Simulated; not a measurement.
# Cr (Im-3m): electron–phonon coupling and resistivity, part 2 of 3

The plan: relax Cr (Im-3m), check its phonons, and, if the lattice is stable, compute its Eliashberg function and ρ(T).

DFT PBE, scalar-relativistic, plane waves, PAW; PAW set soft_1.

So far. Step 2 (Rough relaxation): The largest force is now zero by symmetry and the largest stress component 0.092 GPa. Step 3 (Relaxing cell and atoms): The largest force is now zero by symmetry and the largest stress component 7.9e-4 GPa, small enough for phonons. The relaxed cell has a = 2.848 Å (conventional setting).

## 4. Resistivity: q 3×3×3, k 12×12×12, scattering 16×16×16

Phonons, couplings and the Boltzmann equation in one run.

Input file input.yaml:

```yaml
crystal:
  lattice:
    - [-1.4241054973, 1.4241054973, 1.4241054973]
    - [1.4241054973, -1.4241054973, 1.4241054973]
    - [1.4241054973, 1.4241054973, -1.4241054973]
  atoms:
    - { symbol: Cr, position: [0.0, 0.0, 0.0] }
kpoints:
  mp_grid: { grid: [12, 12, 12] }
hamiltonian:
  xc: pbe
  pseudopotentials: { kind: paw, paw: { folder: soft_1 } }
scf:
  occupations: { method: methfessel_paxton, width: 0.2 }
output:
  eigenvalues: true
phonons:
  method: dfpt
  qmesh: [3, 3, 3]
  temperatures: { t_max: 1000, t_step: 50 }
  qpath:
    path:
      - [[0.0, 0.0, 0.0], [0.5, -0.5, 0.5], [0.0, 0.0, 0.5], [0.0, 0.0, 0.0], [0.25, 0.25, 0.25], [0.5, -0.5, 0.5]]
      - [[0.25, 0.25, 0.25], [0.0, 0.0, 0.5]]
    npoints: 6
  electrical_resistivity:
    mesh: [16, 16, 16]
    temperatures: [20.0, 50.0, 80.0, 100.0, 150.0, 200.0, 273.0, 300.0, 400.0, 500.0, 600.0, 800.0]
  superconductivity: { mesh: [16, 16, 16] }
```

Started as:

```console
dft run input.yaml --threads 16 --pin off --max-ram 92160MiB --backend cuda --events-out ev --progress --plain --runs-dir out --max-vram 78GiB
```

Numbers of over 12 decimals in the logs are rounded to 6 here.

Output:

```text
[...]
Crystal: 1 atoms, lattice volume = 11.553 Å³
Basis set: ecut = 420 eV, 225 PW (Γ), exchange–correlation on 36×36×36 points (8 copies of the dense FFT grid, shifted against one another)
Bands: 11, of which v1, the nominal top of the filled ones, is band 7 counted from 1 (6 counted from 0)
Symmetry: 48 space group operations
k-points: 72 of 1728
[...]
SCF iter   1: F=—  HF=-3379.431915 eV  |F-HF|=—  |Δ(HF+E_count)|=         —  Δρ=2.51e-1  dr2=5.89e0  ethr=3.10e-3  ⟨swp⟩=4.5  Hψ=3624  notcnv=0
[...]
SCF iter   2: F=—  HF=-3378.164913 eV  |F-HF|=—  |Δ(HF+E_count)|=    1.27e0  S|Δr|=    0.00e0  Δρ=1.29e-1  dr2=1.13e0  ethr=3.10e-3  ⟨swp⟩=3.0  Hψ=2359  notcnv=0
[...]
SCF iter   9: F=-3377.741487 eV  HF=-3377.741487 eV  |F-HF|=0.00e0  |Δ(HF+E_count)|=  4.55e-12  S|Δr|=    0.00e0  Δρ=2.22e-8  dr2=2.69e-14  ethr=1.00e-12  ⟨swp⟩=4.5  Hψ=2827  notcnv=0
SCF 1 converged in 9 iterations: F = -3377.741487 eV  dr2 = 2.69e-14
[...]
NSCF: frozen V_eff on 72 k-points, pencils in batches of 32, up to order 44
[...]
NSCF: frozen V_eff on 72 k-points
[...]
DFPT response loops at q = (0, 0, 0) (fractional): preconditioner auto → Kerker (q_TF=auto, 2.817 Å⁻¹) (partly filled bands, converged f_vac=0.000); β = 1.00, the filter's whole step (`scf.mixing.beta` (0.50) is not read by the response loops under this deck's `scf.mixing.preconditioner`; to damp them name `kerker` or `kerker_dos`, under which they read `scf.mixing.beta`, and type it under 1.00, their step now; both keys bind the ground state too); Anderson in place of MSR1; while a model of the screening serves, it and β = 1 on shorter waves in the place of filter and β
[...]
SCF iter   1: F=—  HF=-3379.431915 eV  |F-HF|=—  |Δ(HF+E_count)|=         —  Δρ=2.51e-1  dr2=5.89e0  ethr=3.10e-3  ⟨swp⟩=4.5  Hψ=3624  notcnv=0
[...]
SCF iter   5: F=—  HF=-3377.741376 eV  |F-HF|=—  |Δ(HF+E_count)|=   1.22e-3  S|Δr|=    0.00e0  Δρ=7.72e-4  dr2=4.46e-5  ethr=2.98e-5  ⟨swp⟩=3.0  Hψ=1335  notcnv=0
[...]
SCF iter   7: F=—  HF=-3377.741487 eV  |F-HF|=—  |Δ(HF+E_count)|=   9.51e-5  S|Δr|=    0.00e0  Δρ=1.38e-5  dr2=9.43e-9  ethr=5.31e-9  ⟨swp⟩=2.3  Hψ=1061  notcnv=0
[...]
SCF 2 converged in 9 iterations: F = -3377.741487 eV  dr2 = 3.10e-14
[...]
SCF converged after 9 iterations
[...]
Hall coefficient in a weak field at 50 K (a third of the trace): 7.284e-11 m³/C (as a tensor it moves by 24.5 % between the two finest meshes); by each state's relaxation time: (none: it, or that of a finer mesh, parts from a neighbouring mesh's by over half of the finer one's); by a constant relaxation time: 1.110e-10 m³/C
  mean free path at 80 K (of a tensor a third of its trace): 174 nm by what each carries, 136 by the Fermi surface alone
[...]
the resistivity times a path that all electrons share, by the Fermi surface of the deck's mesh alone (a third of the trace): 6.080e-16 Ω·m²
  not converged in the mesh (λ_tr; the resistivity at 20 K by 18.85 %; the resistivity at 50 K by 6.36 %; the resistivity at 80 K by 9.51 %; the resistivity at 100 K by 10.75 %; the resistivity at 150 K by 12.01 %; the resistivity at 200 K by 12.35 %; the resistivity at 273 K by 12.41 %; the resistivity at 300 K by 12.39 %; the resistivity at 400 K by 12.21 %; the resistivity at 500 K by 11.99 %; the resistivity at 6 [...]
  vibrations of 27 cells: unjudged by the run; compare a larger repeat
  the changes of the potential over all sites missed a rigid shift's by 0.00 % (the site terms' by 0.01 %)
  at the force constants' own smearing the fine mesh and the k-points of their solves give squared frequencies that differ by 6.6 % of the larger at the most, at (0.3333, 0.3333, -0.3333)
--- Superconductivity: potentials and phonons of a 3×3×3 supercell ---
           mesh         λ    ħω_log (meV)  μ* declared at (meV)
       16×16×16    0.3788          29.133               30.804
          8×8×8    0.3788          29.493               31.041
          4×4×4    0.4801          29.357               30.678
  λ by the species' shares of the modes' patterns: Cr 0.3788
  with the Fermi level up to 43.7 meV (the hardest mode) off, states and modes as they are: density of states 0.3189 to 0.3552 /eV of one spin and cell, λ 0.3593 to 0.4005
  transition temperature on the deck's mesh (K), isotropic and anisotropic, restricted to the Fermi surface (FSR) and over the full bandwidth (FBW), and the last with the density of states resolved in a narrower window:
        μ*   McMillan   Allen–Dynes      iso. FSR      iso. FBW    aniso. FSR    aniso. FBW  narrow window
      0.08      1.681         1.705         1.610         1.611         1.735         1.738          1.739
      0.10      1.024         1.038         0.954         0.955         1.056         1.058          1.059
      0.12      0.561         0.568         0.510         0.510         0.587         0.588          0.588
      0.13      0.395         0.399         0.355         0.355         0.420         0.421          0.420
      0.14      0.266         0.269         0.237         0.238         0.290         0.291          0.291
      0.16      0.103         0.104    none_found    none_found         0.123         0.124          0.123
      0.20      0.005         0.005    none_found    none_found    none_found    none_found     none_found
  none_found: no transition down to 0.1 K
  isotope coefficients −∂ln Tc/∂ln M under μ* = 0.13, the force constants as they are, of the isotropic transitions restricted to the Fermi surface and over the full bandwidth: Cr 0.177 and 0.178
  gaps at the Fermi level over the full bandwidth under μ* = 0.1, 0.265 K: 0.085 to 0.222 meV
[...]
converged in the mesh: between neighbouring meshes, the two finest first, λ moves by 0.02 % and 26.74 % and the anisotropic transition temperature over the full bandwidth at μ* = 0.13 by 2.98 % and 415.31 %; converged means that the two finest part by at most 2.00 % and 5.00 %
  vibrations of 27 cells: unjudged by the run; compare a larger repeat
[...]
```

It took 19 s on 1 × NVIDIA GB200 with 16 threads of Arm Neoverse V2, shared host; peak memory 2 GiB.

The column dr2 measures how far the density is from self-consistency, as an energy; F and HF (Harris–Foulkes) agree once it is small.

This step gave:

```
zero point energy                                                              : 0.04777 eV/cell
share of imaginary modes in the plain interpolation between solved wavevectors : 0
highest frequency, solved or plainly interpolated                              : 367.5 cm⁻¹
Debye temperature (second moment)                                              : 492 K
resistivity at 300 K                                                           : 7.774 μΩ cm
coupling constant λ                                                            : 0.3788
density of states at the Fermi level                                           : 0.337 states/eV a spin and cell
log mean phonon energy ħω_log                                                  : 29.13 meV
transport coupling constant λ_tr                                               : 0.367, 0.367, 0.367 (xx, yy, zz)
Drude plasma energy                                                            : 6.919, 6.919, 6.919 eV (xx, yy, zz)
resistivity times mean free path                                               : 6.08, 6.08, 6.08 × 10⁻¹⁶ Ω m² (xx, yy, zz)
second-moment phonon energy ħω₂                                                : 30.80 meV
coupling λ by branch                                                           : 0.178, 0.106, 0.0951 (branches by rank of frequency)
```

The Eliashberg function α²F has structure finer than the step of the table below, so its rows give means over 2 meV, whole bins alone (the curve runs from 0.171 to 43.5 meV). Peaks (meV: height): α²F 29.9: 0.459, 34.7: 0.283, 38.1: 0.300; α²F tr 29.9: 0.480, 35.0: 0.318, 38.1: 0.336.

The Eliashberg function α²F by phonon energy; means over each step:

```csv
phonon energy (meV),α²F,α²F tr
2,3.3e-5,2.4e-6
4,4.4e-4,1.7e-4
6,0.00168,8.0e-4
8,0.00325,0.00230
10,0.00477,0.00443
12,0.00648,0.00650
14,0.00860,0.00838
16,0.0117,0.0109
18,0.0167,0.0149
20,0.0271,0.0225
22,0.0595,0.0428
24,0.217,0.155
26,0.324,0.288
28,0.364,0.362
30,0.407,0.426
32,0.273,0.288
34,0.246,0.259
36,0.202,0.221
38,0.234,0.258
40,0.272,0.277
42,0.163,0.156
```

By its own test the run is not converged in the mesh. λ = 0.379 and 7.77 μΩ cm at 300 K. The run's own test puts 12 % between its two finest meshes on the component of the resistivity at 300 K that moves most, so it is not converged.

## 5. Resistivity: q 4×4×4, k 16×16×16, scattering 20×20×20

The next rung changes the q mesh, which sets the reach of the force constants and couplings; the k mesh of the density and its response; the scattering mesh, which samples the Fermi surface.

input.yaml, the sections that differ from step 4:

```yaml
kpoints:
  mp_grid: { grid: [16, 16, 16] }
phonons:
  method: dfpt
  qmesh: [4, 4, 4]
  temperatures: { t_max: 1000, t_step: 50 }
  qpath:
    path:
      - [[0.0, 0.0, 0.0], [0.5, -0.5, 0.5], [0.0, 0.0, 0.5], [0.0, 0.0, 0.0], [0.25, 0.25, 0.25], [0.5, -0.5, 0.5]]
      - [[0.25, 0.25, 0.25], [0.0, 0.0, 0.5]]
    npoints: 6
  electrical_resistivity:
    mesh: [20, 20, 20]
    temperatures: [20.0, 50.0, 80.0, 100.0, 150.0, 200.0, 273.0, 300.0, 400.0, 500.0, 600.0, 800.0]
  superconductivity: { mesh: [20, 20, 20] }
# crystal, hamiltonian, scf, output: as in step 4
```

Output:

```text
[...]
Crystal: 1 atoms, lattice volume = 11.553 Å³
Basis set: ecut = 420 eV, 225 PW (Γ), exchange–correlation on 36×36×36 points (8 copies of the dense FFT grid, shifted against one another)
Bands: 11, of which v1, the nominal top of the filled ones, is band 7 counted from 1 (6 counted from 0)
Symmetry: 48 space group operations
k-points: 145 of 4096
[...]
0.20      0.005         0.005    none_found    none_found    none_found    none_found     none_found
  none_found: no transition down to 0.1 K
[...]
not converged in the mesh (λ, the transition temperature): between neighbouring meshes, the two finest first, λ moves by 3.73 % and 4.75 % and the anisotropic transition temperature over the full bandwidth at μ* = 0.13 by 31.24 % and 25.92 %; converged means that the two finest part by at most 2.00 % and 5.00 %
  vibrations of 64 cells: unjudged by the run; compare a larger repeat
[...]
[key lines of the parts left out:]
SCF converged after 8 iterations
```

Run time: 31 s. Hardware: 1 × NVIDIA GB200 with 16 threads; peak memory 2.6 GiB; 4.5 min of CPU time.

This step gave:

```
zero point energy                                 : 0.04738 eV/cell
highest frequency, solved or plainly interpolated : 349.3 cm⁻¹
Debye temperature (second moment)                 : 485 K
resistivity at 300 K                              : 7.645 μΩ cm
coupling constant λ                               : 0.3778
density of states at the Fermi level              : 0.3365 states/eV a spin and cell
log mean phonon energy ħω_log                     : 29.16 meV
transport coupling constant λ_tr                  : 0.3641, 0.3641, 0.3641 (xx, yy, zz)
Drude plasma energy                               : 6.935, 6.935, 6.935 eV (xx, yy, zz)
resistivity times mean free path                  : 6.056, 6.056, 6.056 × 10⁻¹⁶ Ω m² (xx, yy, zz)
second-moment phonon energy ħω₂                   : 30.72 meV
coupling λ by branch                              : 0.179, 0.105, 0.0935 (branches by rank of frequency)
```

Some points of the scattering mesh along the symmetry lines, up to three branches each (those of largest λ), at most 39 rows; the frequencies are those of the scattering step, which can differ from the solved and plainly interpolated ones; single rows converge slowly. Mode couplings:

```csv
q1,q2,q3,branch,ħω (meV),λ_q,half width (meV)
0.05,-0.05,0.05,1,5.45,0.24,0.00755
0.05,-0.05,0.05,2,5.45,0.24,0.00755
0.05,-0.05,0.05,3,11.7,0.114,0.0164
0.15,-0.15,0.15,1,16.18,0.0962,0.0266
0.15,-0.15,0.15,2,16.18,0.0962,0.0266
0.15,-0.15,0.15,3,31.43,0.0401,0.0418
0.3,-0.3,0.3,1,26.12,0.513,0.37
0.3,-0.3,0.3,2,26.12,0.513,0.37
0.3,-0.3,0.3,3,43.48,0.114,0.228
0.4,-0.4,0.4,1,30.33,0.467,0.454
0.4,-0.4,0.4,2,30.33,0.467,0.454
0.4,-0.4,0.4,3,38.3,0.269,0.417
0.5,-0.5,0.5,1,27.64,0.824,0.666
0.5,-0.5,0.5,2,27.64,0.824,0.666
0.5,-0.5,0.5,3,27.64,0.824,0.666
0.35,-0.35,0.5,1,28.06,0.624,0.52
0.35,-0.35,0.5,2,33.57,0.37,0.441
0.35,-0.35,0.5,3,35.43,0.415,0.55
0.25,-0.25,0.5,1,25.85,0.455,0.321
0.25,-0.25,0.5,2,37.26,0.0958,0.141
0.25,-0.25,0.5,3,37.55,0.0959,0.143
0.15,-0.15,0.5,1,23.61,0.427,0.252
0.15,-0.15,0.5,2,36.44,0.0352,0.0494
0.15,-0.15,0.5,3,40.46,0.0781,0.135
0,0,0.5,1,22,0.657,0.336
0,0,0.5,2,33.93,0.0396,0.0482
0,0,0.5,3,42.47,0.147,0.281
0,0,0.4,1,23.85,0.177,0.106
0,0,0.4,2,31.9,0.0374,0.0402
0,0,0.4,3,39.88,0.193,0.325
0,0,0.3,1,21.14,0.0739,0.0349
0,0,0.3,2,26.52,0.0351,0.0261
0,0,0.3,3,35.5,0.139,0.186
0,0,0.2,1,15.13,0.0511,0.0124
0,0,0.2,2,19.03,0.0619,0.0237
0,0,0.2,3,27.45,0.0665,0.053
0,0,0.05,1,3.86,0.37,0.00584
0,0,0.05,2,5.09,0.288,0.00789
0,0,0.05,3,7.67,0.147,0.00913
```

By its own test the run is not converged in the mesh. λ = 0.378 and 7.64 μΩ cm at 300 K, against 0.379 and 7.77 in the run with q 3×3×3, k 12×12×12, scattering 16×16×16 (-0.3 % and -1.7 %). The run's own test puts 8 % between its two finest meshes on the component of the resistivity at 300 K that moves most, more than that change.

## 6. Electron–phonon run: q 6×6×6, k 18×18×18, scattering 28×28×28

The next rung changes the q mesh, which sets the reach of the force constants and couplings; the k mesh of the density and its response; the scattering mesh, which samples the Fermi surface.

input.yaml, the sections that differ from step 5:

```yaml
kpoints:
  mp_grid: { grid: [18, 18, 18] }
phonons:
  method: dfpt
  qmesh: [6, 6, 6]
  temperatures: { t_max: 1000, t_step: 50 }
  qpath:
    path:
      - [[0.0, 0.0, 0.0], [0.5, -0.5, 0.5], [0.0, 0.0, 0.5], [0.0, 0.0, 0.0], [0.25, 0.25, 0.25], [0.5, -0.5, 0.5]]
      - [[0.25, 0.25, 0.25], [0.0, 0.0, 0.5]]
    npoints: 6
  electrical_resistivity:
    mesh: [28, 28, 28]
    temperatures: [20.0, 50.0, 80.0, 100.0, 150.0, 200.0, 273.0, 300.0, 400.0, 500.0, 600.0, 800.0]
  superconductivity: { mesh: [28, 28, 28] }
# crystal, hamiltonian, scf, output: as in step 5
```

Output:

```text
[...]
Crystal: 1 atoms, lattice volume = 11.553 Å³
Basis set: ecut = 420 eV, 225 PW (Γ), exchange–correlation on 36×36×36 points (8 copies of the dense FFT grid, shifted against one another)
Bands: 11, of which v1, the nominal top of the filled ones, is band 7 counted from 1 (6 counted from 0)
Symmetry: 48 space group operations
k-points: 195 of 5832
[...]
0.13      0.379         0.384         0.341         0.342         0.410         0.410          0.409
      0.14      0.255         0.257         0.227         0.228         0.283         0.283          0.283
      0.16      0.097         0.098    none_found    none_found         0.120         0.120          0.120
      0.20      0.005         0.005    none_found    none_found    none_found    none_found     none_found
  none_found: no transition down to 0.1 K
[...]
vibrations of 216 cells: unjudged by the run; compare a larger repeat
[...]
[key lines of the parts left out:]
SCF converged after 8 iterations
```

It took 85 s on 1 × NVIDIA GB200 with 16 threads; peak memory 6.3 GiB.

Numbers from this step:

- zero point energy: 0.04664 eV/cell
- highest frequency, solved or plainly interpolated: 344.8 cm⁻¹
- Debye temperature (second moment): 478 K
- resistivity at 300 K: 7.517 μΩ cm
- coupling constant λ: 0.3771
- density of states at the Fermi level: 0.3349 states/eV a spin and cell
- log mean phonon energy ħω_log: 29.08 meV
- transport coupling constant λ_tr: 0.364, 0.364, 0.364 (xx, yy, zz)
- Drude plasma energy: 7.015, 7.015, 7.015 eV (xx, yy, zz)
- resistivity times mean free path: 6.012, 6.012, 6.012 × 10⁻¹⁶ Ω m² (xx, yy, zz)
- second-moment phonon energy ħω₂: 30.67 meV
- coupling λ by branch: 0.18, 0.105, 0.0923 (branches by rank of frequency)

By its own test the run is not converged in the mesh. λ = 0.377 and 7.52 μΩ cm at 300 K, against 0.378 and 7.64 in the run with q 4×4×4, k 16×16×16, scattering 20×20×20 (-0.2 % and -1.7 %).

## 7. Electron–phonon run: q 6×6×6, k 24×24×24, scattering 36×36×36

The next rung changes the k mesh of the density and its response; the scattering mesh, which samples the Fermi surface.

Edit input.yaml of step 6 so:

```diff
@@ -8,3 +8,3 @@
 kpoints:
-  mp_grid: { grid: [18, 18, 18] }
+  mp_grid: { grid: [24, 24, 24] }
 hamiltonian:
@@ -26,4 +26,4 @@
   electrical_resistivity:
-    mesh: [28, 28, 28]
+    mesh: [36, 36, 36]
     temperatures: [20.0, 50.0, 80.0, 100.0, 150.0, 200.0, 273.0, 300.0, 400.0, 500.0, 600.0, 800.0]
-  superconductivity: { mesh: [28, 28, 28] }
+  superconductivity: { mesh: [36, 36, 36] }
```

Output:

```text
[...]
Crystal: 1 atoms, lattice volume = 11.553 Å³
Basis set: ecut = 420 eV, 225 PW (Γ), exchange–correlation on 36×36×36 points (8 copies of the dense FFT grid, shifted against one another)
Bands: 11, of which v1, the nominal top of the filled ones, is band 7 counted from 1 (6 counted from 0)
Symmetry: 48 space group operations
k-points: 413 of 13824
[...]
0.13      0.429         0.434         0.386         0.386         0.465         0.465          0.465
      0.14      0.293         0.296         0.261         0.261         0.326         0.326          0.326
      0.16      0.116         0.118         0.103         0.103         0.143         0.143          0.143
      0.20      0.007         0.007    none_found    none_found    none_found    none_found     none_found
  none_found: no transition down to 0.1 K
[...]
vibrations of 216 cells: unjudged by the run; compare a larger repeat
[...]
[key lines of the parts left out:]
SCF converged after 9 iterations
```

Elapsed: 2.5 min, on 1 × NVIDIA GB200 with 16 threads; peak memory 12 GiB; 26 min of CPU time.

This step gave:

```
zero point energy                                 : 0.04736 eV/cell
highest frequency, solved or plainly interpolated : 348.9 cm⁻¹
Debye temperature (second moment)                 : 485 K
resistivity at 300 K                              : 7.523 μΩ cm
coupling constant λ                               : 0.3825
density of states at the Fermi level              : 0.3396 states/eV a spin and cell
log mean phonon energy ħω_log                     : 29.1 meV
transport coupling constant λ_tr                  : 0.3697, 0.3697, 0.3697 (xx, yy, zz)
Drude plasma energy                               : 7.044, 7.044, 7.044 eV (xx, yy, zz)
resistivity times mean free path                  : 5.945, 5.945, 5.945 × 10⁻¹⁶ Ω m² (xx, yy, zz)
second-moment phonon energy ħω₂                   : 30.68 meV
coupling λ by branch                              : 0.184, 0.105, 0.0939 (branches by rank of frequency)
```

Phonon-limited, linearised Boltzmann equation on a 36x36x36 mesh. Resistivity, along x against temperature:

```csv
temperature (K),"resistivity, along x (μΩ cm)"
20,2.6e-4
50,0.0561
80,0.436
100,0.914
150,2.52
200,4.24
273,6.66
300,7.52
400,10.6
500,13.6
600,16.5
800,22.3
```

By its own test the run is not converged in the mesh. λ = 0.383 and 7.52 μΩ cm at 300 K, against 0.377 and 7.52 in the run with q 6×6×6, k 18×18×18, scattering 28×28×28 (+1.4 % and +0.1 %).

[end of part 2 of 3]

[Logs are printed without paths, hosts, clocks, repeated set-up lines and the standing remarks that a program may print on its own settings, such as how far it seeks lower states.]

[Hosts, paths, dates, database ids (printed as entryN), source tags and the programs' standing remarks are cut or masked in the printed files.]
